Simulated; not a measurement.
# I(V) of Cr(100) / 1 layer LiF / Pd(100), part 2 of 2

How much leaks through the barrier in Cr(100) / 1 layer LiF / Pd(100)?

unnamed code; plane-wave DFT, PBE+D3(BJ), PAW files; relaxation of a short slab with its lowest layers held; PAW set soft_1 (the session's first sound run).

So far. Step 2 (Relaxing the junction's middle): One spacing between layers goes from 2.90 Å at the start to 1.97 Å. The largest force component on a free atom ends at 0.0075 eV/Å, under the tolerance of 0.03, after 12 steps.

## 3. Current against voltage

Bulk layers are now laid under and over the relaxed middle, so that the leads repeat exactly. The density is solved on a 7×7 mesh with one point along the slab's normal, since vacuum closes the cell; the transmission takes a finer 20×20 mesh, because tunnelling weighs small parts of the zone. The current is taken at 300 K, and the energy step of 0.036 eV resolves that Fermi function; the density is filled with the wider smearing of 0.1 eV, which the coarser mesh needs. The outer part of each lead acts as a reservoir. Both signs of the bias are run because the two electrodes differ.

This step: plane-wave DFT, PBE, PAW files; density and current solved under bias between two reservoirs (Landauer), middle relaxed in a short slab, bulk layers laid on; PAW set soft_1.

System of this step: Cr(100) / 1 layer LiF / Pd(100). The cell holds 31 atoms: 16 Cr, 1 F, 1 Li and 13 Pd. Its edges and angles: a = 2.884 Å, b = 2.884 Å, c = 61.518 Å, α = 90.0°, β = 90.0°, γ = 90.0°. It derives from LiF and Cr and Pd. Regions: left lead, 16 atoms (16 Cr); barrier, 2 atoms (1 F and 1 Li); right lead, 13 atoms (13 Pd). Vacuum lies along c.

input.yaml reads:

```yaml
crystal:
  lattice:
    - [2.8839, 0.0, 0.0]
    - [0.0, 2.8839, 0.0]
    - [0.0, 0.0, 61.5178254736]
  atoms:
    - { symbol: Cr, position: [0.5, 0.5, 0.1137881573] }
    - { symbol: Cr, position: [0.0, 0.0, 0.1372277049] }
    - { symbol: Cr, position: [0.5, 0.5, 0.1606672525] }
    - { symbol: Cr, position: [0.0, 0.0, 0.1841068001] }
    - { symbol: Cr, position: [0.5, 0.5, 0.2075463478] }
    - { symbol: Cr, position: [0.0, 0.0, 0.2309858954] }
    - { symbol: Cr, position: [0.5, 0.5, 0.254425443] }
    - { symbol: Cr, position: [0.0, 0.0, 0.2778649906] }
    - { symbol: Cr, position: [0.5, 0.5, 0.3013045383] }
    - { symbol: Cr, position: [0.0, 0.0, 0.3247440859] }
    - { symbol: Cr, position: [0.5, 0.5, 0.3481836335] }
    - { symbol: Cr, position: [0.0, 0.0, 0.3716231812] }
    - { symbol: Cr, position: [0.5, 0.5, 0.3950627288] }
    - { symbol: Cr, position: [0.0, 0.0, 0.4185022764] }
    - { symbol: Cr, position: [0.5, 0.5, 0.4423617026] }
    - { symbol: Cr, position: [0.0, 0.0, 0.4626189815] }
    - { symbol: F, position: [0.0, 0.0, 0.4947180722] }
    - { symbol: Li, position: [0.5, 0.5, 0.5050220251] }
    - { symbol: Pd, position: [0.0, 0.0, 0.5404498452] }
    - { symbol: Pd, position: [0.5, 0.5, 0.5698725494] }
    - { symbol: Pd, position: [0.0, 0.0, 0.598630667] }
    - { symbol: Pd, position: [0.5, 0.5, 0.6273887846] }
    - { symbol: Pd, position: [0.0, 0.0, 0.6561469022] }
    - { symbol: Pd, position: [0.5, 0.5, 0.6849050197] }
    - { symbol: Pd, position: [0.0, 0.0, 0.7136631373] }
    - { symbol: Pd, position: [0.5, 0.5, 0.7424212549] }
    - { symbol: Pd, position: [0.0, 0.0, 0.7711793724] }
    - { symbol: Pd, position: [0.5, 0.5, 0.79993749] }
    - { symbol: Pd, position: [0.0, 0.0, 0.8286956076] }
    - { symbol: Pd, position: [0.5, 0.5, 0.8574537252] }
    - { symbol: Pd, position: [0.0, 0.0, 0.8862118427] }
kpoints:
  mp_grid: { grid: [7, 7, 1] }
hamiltonian:
  xc: pbe
  pseudopotentials: { kind: paw, paw: { folder: soft_1 } }
scf:
  occupations: { method: fermi_dirac, width: 0.1 }
  max_iter: 80
output:
  current_voltage:
    leads: [[5, 7], [25, 27]]
    bias: [0.5, -0.5, 1.0, -1.0]
    kmesh: [20, 20]
    de: 0.036
    electrode_ends: [15, 18]
  write_potential: true
  write_density: true
  volumetric_format: npy
  elf: true
```

On the command line:

```console
$ dft run input.yaml --threads 4 --pin off --max-ram 15360MiB --backend cpu --events-out ev --progress --plain --runs-dir out
```

Numbers of over 12 decimals in the logs are rounded to 6 here.

The log of the run:

```text
[...]
Crystal: 31 atoms, lattice volume = 511.636 Å³
Basis set: ecut = 420 eV, 9977 PW (Γ)
Bands: 281, of which v1, the nominal top of the filled ones, is band 234 counted from 1 (233 counted from 0)
Symmetry: 8 space group operations
[...]
k-points: 10 of 49
[...]
SCF iter   1: F=—  HF=-145816.907891 eV  |F-HF|=—  |Δ(HF+E_count)|=         —  Δρ=3.88e-1  dr2=1.57e5  ethr=3.10e-3  ⟨swp⟩=6.7  Hψ=10004  notcnv=0
[...]
SCF iter  18: F=-145702.819155 eV  HF=-145702.819155 eV  |F-HF|=2.65e-8  |Δ(HF+E_count)|=   7.74e-9  Δρ=1.54e-6  dr2=3.14e-8  ethr=2.14e-11  ⟨swp⟩=2.1  Hψ=4917  notcnv=0
SCF 1 converged in 18 iterations: F = -145702.819155 eV  dr2 = 3.14e-8
[...]
bias +0 V, iteration  1: dr2 5.05e-1 eV, mean Fermi level 13.6198 eV
bias +0 V, iteration  2: dr2 7.31e-3 eV, mean Fermi level 13.6188 eV
bias +0 V, iteration  3: dr2 4.64e-3 eV, mean Fermi level 13.6207 eV
bias +0 V, iteration  4: dr2 1.35e-3 eV, mean Fermi level 13.6208 eV
bias +0 V, iteration  5: dr2 4.40e-4 eV, mean Fermi level 13.6208 eV
bias +0 V, iteration  6: dr2 5.82e-5 eV, mean Fermi level 13.6212 eV
bias +0 V, iteration  7: dr2 7.46e-6 eV, mean Fermi level 13.6213 eV
bias +0 V, iteration  8: dr2 5.76e-6 eV, mean Fermi level 13.6212 eV
bias +0 V, iteration  9: dr2 1.26e-6 eV, mean Fermi level 13.6212 eV
bias +0 V, iteration 10: dr2 1.82e-7 eV, mean Fermi level 13.6212 eV
bias +0 V, iteration 11: dr2 4.88e-8 eV, mean Fermi level 13.6212 eV
bias +0.5 V, iteration  1: dr2 1.78e3 eV, mean Fermi level 13.6498 eV
bias +0.5 V, iteration  2: dr2 2.44e2 eV, mean Fermi level 13.6273 eV
bias +0.5 V, iteration  3: dr2 2.22e1 eV, mean Fermi level 13.6089 eV
bias +0.5 V, iteration  4: dr2 9.04e-1 eV, mean Fermi level 13.6137 eV
bias +0.5 V, iteration  5: dr2 1.25e-1 eV, mean Fermi level 13.6143 eV
bias +0.5 V, iteration  6: dr2 7.70e-3 eV, mean Fermi level 13.6163 eV
bias +0.5 V, iteration  7: dr2 3.90e-3 eV, mean Fermi level 13.6173 eV
bias +0.5 V, iteration  8: dr2 1.07e-3 eV, mean Fermi level 13.6175 eV
bias +0.5 V, iteration  9: dr2 2.03e-4 eV, mean Fermi level 13.6177 eV
bias +0.5 V, iteration 10: dr2 6.38e-5 eV, mean Fermi level 13.6179 eV
bias +0.5 V, iteration 11: dr2 9.59e-6 eV, mean Fermi level 13.6179 eV
bias +0.5 V, iteration 12: dr2 2.92e-7 eV, mean Fermi level 13.6179 eV
bias +0.5 V, iteration 13: dr2 1.21e-7 eV, mean Fermi level 13.6179 eV
bias +0.5 V, iteration 14: dr2 2.70e-8 eV, mean Fermi level 13.6179 eV
bias -0.5 V, iteration  1: dr2 6.75e-2 eV, mean Fermi level 13.6251 eV
bias -0.5 V, iteration  2: dr2 4.17e-2 eV, mean Fermi level 13.6248 eV
bias -0.5 V, iteration  3: dr2 1.02e-2 eV, mean Fermi level 13.6243 eV
bias -0.5 V, iteration  4: dr2 5.16e-4 eV, mean Fermi level 13.6242 eV
bias -0.5 V, iteration  5: dr2 9.26e-5 eV, mean Fermi level 13.6244 eV
bias -0.5 V, iteration  6: dr2 1.04e-4 eV, mean Fermi level 13.6246 eV
bias -0.5 V, iteration  7: dr2 5.83e-6 eV, mean Fermi level 13.6244 eV
bias -0.5 V, iteration  8: dr2 1.62e-6 eV, mean Fermi level 13.6244 eV
bias -0.5 V, iteration  9: dr2 4.42e-7 eV, mean Fermi level 13.6244 eV
bias -0.5 V, iteration 10: dr2 8.38e-8 eV, mean Fermi level 13.6244 eV
bias +1 V, iteration  1: dr2 4.17e-1 eV, mean Fermi level 13.6158 eV
bias +1 V, iteration  2: dr2 6.29e-1 eV, mean Fermi level 13.6126 eV
bias +1 V, iteration  3: dr2 2.69e-2 eV, mean Fermi level 13.6142 eV
bias +1 V, iteration  4: dr2 3.58e-3 eV, mean Fermi level 13.6144 eV
bias +1 V, iteration  5: dr2 7.17e-4 eV, mean Fermi level 13.6147 eV
[...]
bias -1 V, iteration  3: dr2 2.59e-1 eV, mean Fermi level 13.6262 eV
bias -1 V, iteration  4: dr2 8.41e-2 eV, mean Fermi level 13.6268 eV
bias -1 V, iteration  5: dr2 2.71e-3 eV, mean Fermi level 13.6268 eV
bias -1 V, iteration  6: dr2 6.14e-4 eV, mean Fermi level 13.6268 eV
bias -1 V, iteration  7: dr2 1.44e-4 eV, mean Fermi level 13.6269 eV
bias -1 V, iteration  8: dr2 9.09e-5 eV, mean Fermi level 13.6268 eV
bias -1 V, iteration  9: dr2 4.66e-5 eV, mean Fermi level 13.6269 eV
bias -1 V, iteration 10: dr2 3.22e-6 eV, mean Fermi level 13.6269 eV
bias -1 V, iteration 11: dr2 9.06e-7 eV, mean Fermi level 13.6269 eV
bias -1 V, iteration 12: dr2 1.69e-7 eV, mean Fermi level 13.6269 eV
bias -1 V, iteration 13: dr2 1.88e-7 eV, mean Fermi level 13.6269 eV
bias -1 V, iteration 14: dr2 8.29e-8 eV, mean Fermi level 13.6269 eV
transmission: 231 of 2310 steps passed
transmission: 464 of 2310 steps passed
[...]
transmission: 2310 of 2310 steps passed
[...]
SCF converged after 18 iterations
Free energy (F): -145702.819155 eV
[...]
Internal energy: -145701.609795 eV  (E = F + TS)
E sigma→0 (E₀):  -145702.214475 eV
Entropy (-TS):   -1.209361 eV (-39.012 meV/atom)
Fermi energy:    13.618795 eV
[...]
--- Band table (eV; the first three rows and the last of 10) ---
  k-point 0: bands = [... 230 lower, 13.2841, 13.2866, 13.3421, 13.4210, 13.4210, 13.4340, 13.4568, 13.4999, ... 43 higher]
  k-point 1: bands = [... 230 lower, 13.2083, 13.3579, 13.4142, 13.4551, 13.4669, 13.5023, 13.6304, 13.6504, ... 43 higher]
  k-point 2: bands = [... 230 lower, 13.3089, 13.3158, 13.3975, 13.4998, 13.5393, 13.6503, 13.6880, 13.7146, ... 43 higher]
  k-point 9: bands = [... 230 lower, 13.8129, 14.0565, 14.5170, 14.5290, 14.5292, 14.5425, 14.5896, 14.6786, ... 43 higher]
--- Current–voltage curve ---
  leads      : [5, 7] from 7.00 to 25.75 and [25, 27] from 35.06 to 54.52 Å, reservoirs outside 18.93 and 42.13
  electrodes : end at 28.46 and 33.25 Å
  density    : 310 bands, filled at a thermal energy of 1.000e-1 eV; current at 300 K
  bias (V)   current (A)   every other point   every other energy   edges, levels   drop (V)   electrons moved   misfit (meV)   iterations
        +0      0.0000e0            0.0000e0             0.0000e0        0.0000e0     +0.000            0.00e0           64.3   11
      +0.5     6.3181e-7           7.8011e-7            6.3197e-7       1.1063e-8     +0.493           9.07e-3           66.4   14
      -0.5    -7.3618e-7          -7.3789e-7           -7.4172e-7       6.0549e-8     -0.488          -8.73e-3           62.7   10
        +1     1.3458e-6           1.1740e-6            1.3477e-6       1.0267e-8     +0.984           1.81e-2           68.7   12
        -1    -2.1092e-6          -2.0078e-6           -2.1008e-6       7.4482e-8     -0.971          -1.53e-2           55.2   14
  At 0 V the conductance is 9.4698e-7 S, 1.1386e13 S/m².
```

Wall time 41 min (4 threads of Arm Neoverse V1, shared host); peak memory 4.2 GiB.

Reading the cycles: dr2 is the Hartree energy of the density residual (eV), the measure of convergence; HF is the Harris–Foulkes estimate of the energy, which meets the free energy F at convergence.

Numbers from this step:

- free energy: -145702.8192 eV
- energy at zero smearing: -145702.2145 eV
- Fermi energy: 13.62 eV
- conductance at 0 V: 1.14e13 S/m²
- conductance at 0 V per cell: 0.01222 G₀
- current at 0.5 V: 6.32e-7 A
- voltage drop at 0.5 V: 0.4925 V
- current at -0.5 V: -7.36e-7 A
- voltage drop at -0.5 V: -0.4885 V
- current at 1 V: 1.35e-6 A
- voltage drop at 1 V: 0.9841 V
- current at -1 V: -2.11e-6 A
- voltage drop at -1 V: -0.9709 V
- cell area: 8.317 Å²
- I/V at the lowest positive bias, per cell: 0.01631 G₀

Cell area 8.317 Å². The current through one cell, I by bias:

```
bias (V)  current through one cell, I (μA)
  -1.000                             -2.11
  -0.500                            -0.736
   0.000                                 0
   0.500                             0.632
   1.000                              1.35
```

Curves for up to five of the biases; the window between the two Fermi levels is ±V/2. Table of transmission per spin, zone mean by energy, zero at the mean Fermi level; read off at these points:

```
energy (eV)      0 V    0.5 V  -0.5 V      1 V    -1 V
     -0.792        -        -       -   0.0624  0.0297
     -0.720        -        -       -   0.0649  0.0477
     -0.648        -        -       -   0.0562  0.0429
     -0.612        -        -       -   0.0326  0.0617
     -0.540        -   0.0279  0.0656   0.0263  0.0333
     -0.468        -   0.0258  0.0568   0.0226  0.0281
     -0.396        -   0.0221  0.0580   0.0177  0.0331
     -0.360        -   0.0125  0.0351  0.00943  0.0363
     -0.288   0.0700   0.0190  0.0244   0.0116  0.0351
     -0.216   0.0500   0.0103  0.0277  0.00991  0.0247
     -0.144   0.0279   0.0118  0.0143  0.00777  0.0232
     -0.108   0.0148  0.00984  0.0268  0.00733  0.0219
     -0.036   0.0121   0.0180  0.0225   0.0158  0.0229
      0.000   0.0120   0.0177  0.0173   0.0111  0.0225
      0.036  0.00899   0.0272  0.0172   0.0110  0.0221
      0.108   0.0158   0.0231  0.0149   0.0119  0.0188
      0.144   0.0152   0.0103  0.0133   0.0104  0.0217
      0.216  0.00920   0.0101  0.0143   0.0138  0.0256
      0.288  0.00713  0.00898  0.0129   0.0577  0.0327
      0.360        -   0.0120  0.0139   0.0204  0.0303
      0.396        -  0.00949  0.0178   0.0301  0.0317
      0.468        -  0.00940  0.0227   0.0150  0.0265
      0.540        -   0.0216  0.0262   0.0238  0.0284
      0.612        -        -       -   0.0291  0.0274
      0.648        -        -       -   0.0232  0.0293
      0.720        -        -       -   0.0211  0.0497
      0.792        -        -       -   0.0212  0.0663
```

Table of open channels of the leads at 0 V, zone mean by energy, zero at the Fermi level:

```
energy (eV)  channels left  channels right
     -0.288           1.22            2.62
     -0.252           1.24            2.47
     -0.216           1.25            2.42
     -0.180           1.24            2.31
     -0.144           1.25            2.19
     -0.108           1.27            1.91
     -0.072           1.30            1.86
     -0.036           1.29            1.80
      0.000           1.34            1.67
      0.036           1.34            1.64
      0.072           1.34            1.63
      0.108           1.39            1.55
      0.144           1.49            1.41
      0.180           1.50            1.28
      0.216           1.49            1.27
      0.252           1.56            1.21
      0.288           1.55            1.06
```

Hartree potential energy less that at 0 V, planar mean against z:

```
z (Å)  0.5 V (eV)  -0.5 V (eV)  1 V (eV)  -1 V (eV)
  0.0     0.00924     -0.00911    0.0198    -0.0189
  2.5       0.129       -0.129     0.259     -0.260
  5.0       0.237       -0.237     0.474     -0.476
  7.5       0.246       -0.246     0.493     -0.493
 10.0       0.247       -0.247     0.493     -0.495
 12.5       0.246       -0.246     0.492     -0.492
 15.0       0.245       -0.244     0.490     -0.488
 17.5       0.244       -0.242     0.488     -0.483
 20.0       0.244       -0.243     0.489     -0.482
 22.5       0.244       -0.244     0.488     -0.482
 25.0       0.245       -0.244     0.488     -0.478
 27.5       0.246       -0.242     0.489     -0.472
 30.0       0.118       -0.116     0.229     -0.198
 32.5      -0.248        0.244    -0.496      0.443
 35.0      -0.242        0.237    -0.483      0.451
 37.5      -0.249        0.247    -0.498      0.490
 40.0      -0.249        0.246    -0.495      0.486
 42.5      -0.248        0.247    -0.495      0.491
 45.0      -0.250        0.249    -0.500      0.497
 47.5      -0.252        0.251    -0.503      0.502
 50.0      -0.253        0.252    -0.505      0.504
 52.5      -0.252        0.253    -0.506      0.506
 55.0      -0.254        0.254    -0.509      0.508
 57.5      -0.182        0.184    -0.363      0.368
 60.0     -0.0634       0.0640    -0.125      0.128
```

ELF in the ca plane at fractional y = 0.000, with atoms of Cr and F and Pd within 0.2 Å of it. It is the smooth field of the valence electrons, not physical close to the nuclei.

Ten even steps from '0' (0.03) to '9' (0.90), each cell a mean:
```
23148851322687238788202432342111243244111134
44223422442343126886102344431111234442111123
45421123543211002442012222211111122321111112
44543344445433100000012221122111221112211221
44432234444321100110012222111111212222211121
45322213542221014774102234321111123432111123
34236642432575127887202443442111244343111134
23149961322897248678302432342111342244211244
```
Columns run along c (16.0 Å, from fractional 0.39 to 0.65 of the cell), rows up along a (2.9 Å). Atoms in or near the plane, at fractional coordinates: Cr at (0.42, 0.00), Cr at (0.46, 0.00), F at (0.49, 0.00), Pd at (0.54, 0.00), Pd at (0.60, 0.00).

Valence density in the ca plane at fractional y = 0.000, with atoms of Cr and F and Pd within 0.2 Å of it. It is the smooth field of the valence electrons, not physical close to the nuclei.

Ten even steps from '0' (0 e/Å³) to '9' (20 e/Å³), each cell a mean:
```
00047300000463000026510034100002652000000365
00011000000110000001100000000000220000000122
00000000000000000000000000000000000000000000
00000000000000000000000000000000000000000000
00000000000000000000000000000000000000000000
00000000000000000000000000000000000000000010
00024200000231000013300012000001441000000243
00169400001694000039710146200003773000000476
```
Columns run along c (16.0 Å, from fractional 0.35 to 0.61 of the cell), rows up along a (2.9 Å). Atoms in or near the plane, at fractional coordinates: Cr at (0.37, 0.00), Cr at (0.42, 0.00), Cr at (0.46, 0.00), F at (0.49, 0.00), Pd at (0.54, 0.00), Pd at (0.60, 0.00).

Electrostatic potential energy in the ca plane at fractional y = 0.000, with atoms of Cr and F and Pd within 0.2 Å of it. With pseudopotentials it is smooth inside the atoms' cores, unlike the true potential.

Ten even steps from '0' (-42 eV) to '9' (17 eV), each cell a mean:
```
99744437985343585127998400048999830016999961
99864458997545798679999742479999963248999985
99988789999878999999999987899999998789999998
99999999999999999999999999999999999999999999
99999899999989999999999999999999999999999999
99976579998656899899999865689999985568999997
99853347996333686348999610169999841027999973
99744536985454474116998400048999720005999960
```
Columns run along c (16.0 Å, from fractional 0.39 to 0.65 of the cell; values clipped at the 3rd and 97th percentile), rows up along a (2.9 Å). Atoms in or near the plane, at fractional coordinates: Cr at (0.42, 0.00), Cr at (0.46, 0.00), F at (0.49, 0.00), Pd at (0.54, 0.00), Pd at (0.60, 0.00).

The biased cycles converged, and the potential of a lead differs from one period to the next by at most 69 meV, more than the few hundredths of an eV wanted.

By hand: at 1 V the transmission averages 0.0179 per spin between −V/2 and V/2, so I ≈ G0 T V = 7.748×10⁻⁵ S × 0.0179 × 1 V = 1.4e-6 A, against 1.3e-6 A from the program's sum.

## 4. Slope of the curve

This step: plane-wave DFT, PBE, PAW files; density and current solved under bias between two reservoirs (Landauer), differences of the sweep; PAW set soft_1.

dI/dV by differences against bias:

```
bias (V)  dI/dV by differences (G0 a cell)
  -0.750                            0.0354
  -0.250                            0.0190
   0.250                            0.0163
   0.750                            0.0184
```

Rectification, by row:

```
|V| (V)  I(+V) / |I(-V)|
    0.5           0.8582
      1           0.6381
```

## 5. Outcome

```yaml
conductance_at_0_v: 1.1e13 S/m²
current_density_at_minus_1_v: -2.54e13 A/m²
current_density_at_minus_0p5_v: -8.85e12 A/m²
current_density_at_0p5_v: 7.60e12 A/m²
current_density_at_1_v: 1.62e13 A/m²
voltage_drop_at_1_v: 0.984 V
```

The junction passes 1.6e13 A/m² at 1 V and has a conductance of 1.1e13 S/m² at 0 V. With 0.012 G0 per surface cell the junction is in the tunnelling regime. 98.4 % of the bias falls between the cuts in the two leads at 1 V, the rest at the reservoirs. From 0.5 to 1 V in size, I/V changes by a factor of 1.1 on the positive branch (near linear) and 1.4 on the negative one (superlinear). The conductance at 0 V is 0.75 times I/V at 0.5 V: the 0 V transmission averaged over the window of ±0.25 eV, 0.018, gives about that, though the curve under bias need not be the same point by point. At ±1 V the current is 1.6 times larger when the upper lead has the higher Fermi level, and the half mesh gives the same sense (1.7). The leads' potential fails to repeat by up to 69 meV, more than the few hundredths of an eV wanted. On every other k-point the current differs by up to 23 % (at 0.5 V), so the mesh isn't converged. A semilocal functional makes the barrier's gap too small, which is expected to leave the current too high. The runs have no spin polarisation, although Cr can order magnetically, which would change the channels. The LiF is strained by 1.3 % in plane. Pd(100) is stretched by 4.8 % in plane to fit Cr(100).

[Logs are printed without paths, hosts, clocks, repeated set-up lines and the standing remarks that a program may print on its own settings, such as how far it seeks lower states.]

[Hosts, paths, dates, database ids (printed as entryN), source tags and the programs' standing remarks are cut or masked in the printed files.]
